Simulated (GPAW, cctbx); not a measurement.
## By hand: from a DFT structure factor to an extinction distance in CsPbBr3

CsPbBr3, Pm-3m (no. 221), a = 5.9692 Å, b = 5.9692 Å, c = 5.9692 Å, α = 90.00°, β = 90.00°, γ = 90.00°.

```
atom  mult.    x    y    z
 Pb1      1  1/2  1/2  1/2
 Cs1      1    0    0    0
 Br1      3    0  1/2  1/2
```

The structure was built from the perovskite structure type, with a starting volume within about 10 % of a database entry's, and then relaxed; it need not be the stable form.

A DFT run (GPAW, PBE, 450 eV, 3×3×3 k-points, Fermi–Dirac width 0.05 eV) gives the static X-ray structure factor of 011 as 93.641 e for the conventional cell; superposed free atoms give 93.948 e. **Problem.** Find the Fourier component V of the crystal potential and the two-beam extinction distance at 200 kV in both cases.

**1. Geometry**

The cell volume is Ω = 212.69 Å³ and d(011) = 4.2209 Å, so g = 1/d = 0.2369 Å⁻¹.

**2. The nuclei**

Electrons feel nuclei as well as electrons, so the nuclear charges are summed with the same phases.

Phase sums Σ exp(2πi h·x), turned so that the total is real and positive: Pb +1.000, Cs +1.000, Br -1.000. Then F_Z = 82 × (+1.000) + 55 × (+1.000) + 35 × (-1.000) = 102.00 e. The electron term has the same sign for this reflection.

**3. Mott–Bethe**

Poisson's equation, term by term, gives V = (e/4πε₀)(F_Z − F)/(πΩg²), with e/4πε₀ = 14.3996 V Å.

The prefactor is 14.3996 × 4.2209²/(π × 212.69) = 0.38395 V per electron. Free atoms: (102.00 − 93.948) × 0.38395 = 3.092 V. Crystal: (102.00 − 93.641) × 0.38395 = 3.209 V. F changes by -0.33 % and V by +3.8 %: the same 0.31 e is measured against F_Z − F = 8.1 e in place of F = 93.9 e.

**4. Extinction distance**

In the two-beam case ξ = 1/(λU) with U = 2γm₀eV/h², that is ξ = 150.41 V Å²/(γλV).

At 200 kV, λ = 0.02508 Å and γ = 1.3914. Free atoms: ξ = 1394 Å. Crystal: ξ = 1343 Å. The thickness fringes go as sin²(πt/ξ), so the two patterns slip by a quarter of a period when t|1/ξ₁ − 1/ξ₀| = 1/4, at t ≈ 914 nm, thicker than usual samples. Thermal motion, absorption and many-beam coupling, left out here, change a real pattern.

**5. Answer**

V(011) is 3.21 V against 3.09 V, and ξ is 1343 against 1394 Å. Limits: static atoms, two beams.

Measured cost of the runs behind these results (CsPbBr3), on shared hosts:

| program | run | level | atoms | k-mesh | cutoff | hardware | wall time |
| --- | --- | --- | --- | --- | --- | --- | --- |
| GPAW | relaxation | PBE | 5 | 3×3×3 | 570 eV | 4 MPI ranks of Intel Xeon Platinum 8581C at 2.10GHz (Emerald Rapids) | 21 s |
| GPAW | SCF and density | PBE | 5 | 3×3×3 | 450 eV | 4 MPI ranks of Intel Xeon Platinum 8581C at 2.10GHz (Emerald Rapids) | 7.3 s |
| cctbx | structure factors | – | – | – | – | 1 thread of Intel Xeon Platinum 8581C at 2.10GHz (Emerald Rapids) | 0.25 s |

Each time is that of one step. Some steps read the files of earlier runs, which need not all be listed here.

[Outputs are excerpts: Python notices, other lines and further rows are left out; steps that failed or that the build refused (PBEsol, TPSS) are not shown.]

[Logs are printed without paths, hosts, clocks, repeated set-up lines and the standing remarks that a program may print on its own settings, such as how far it seeks lower states.]
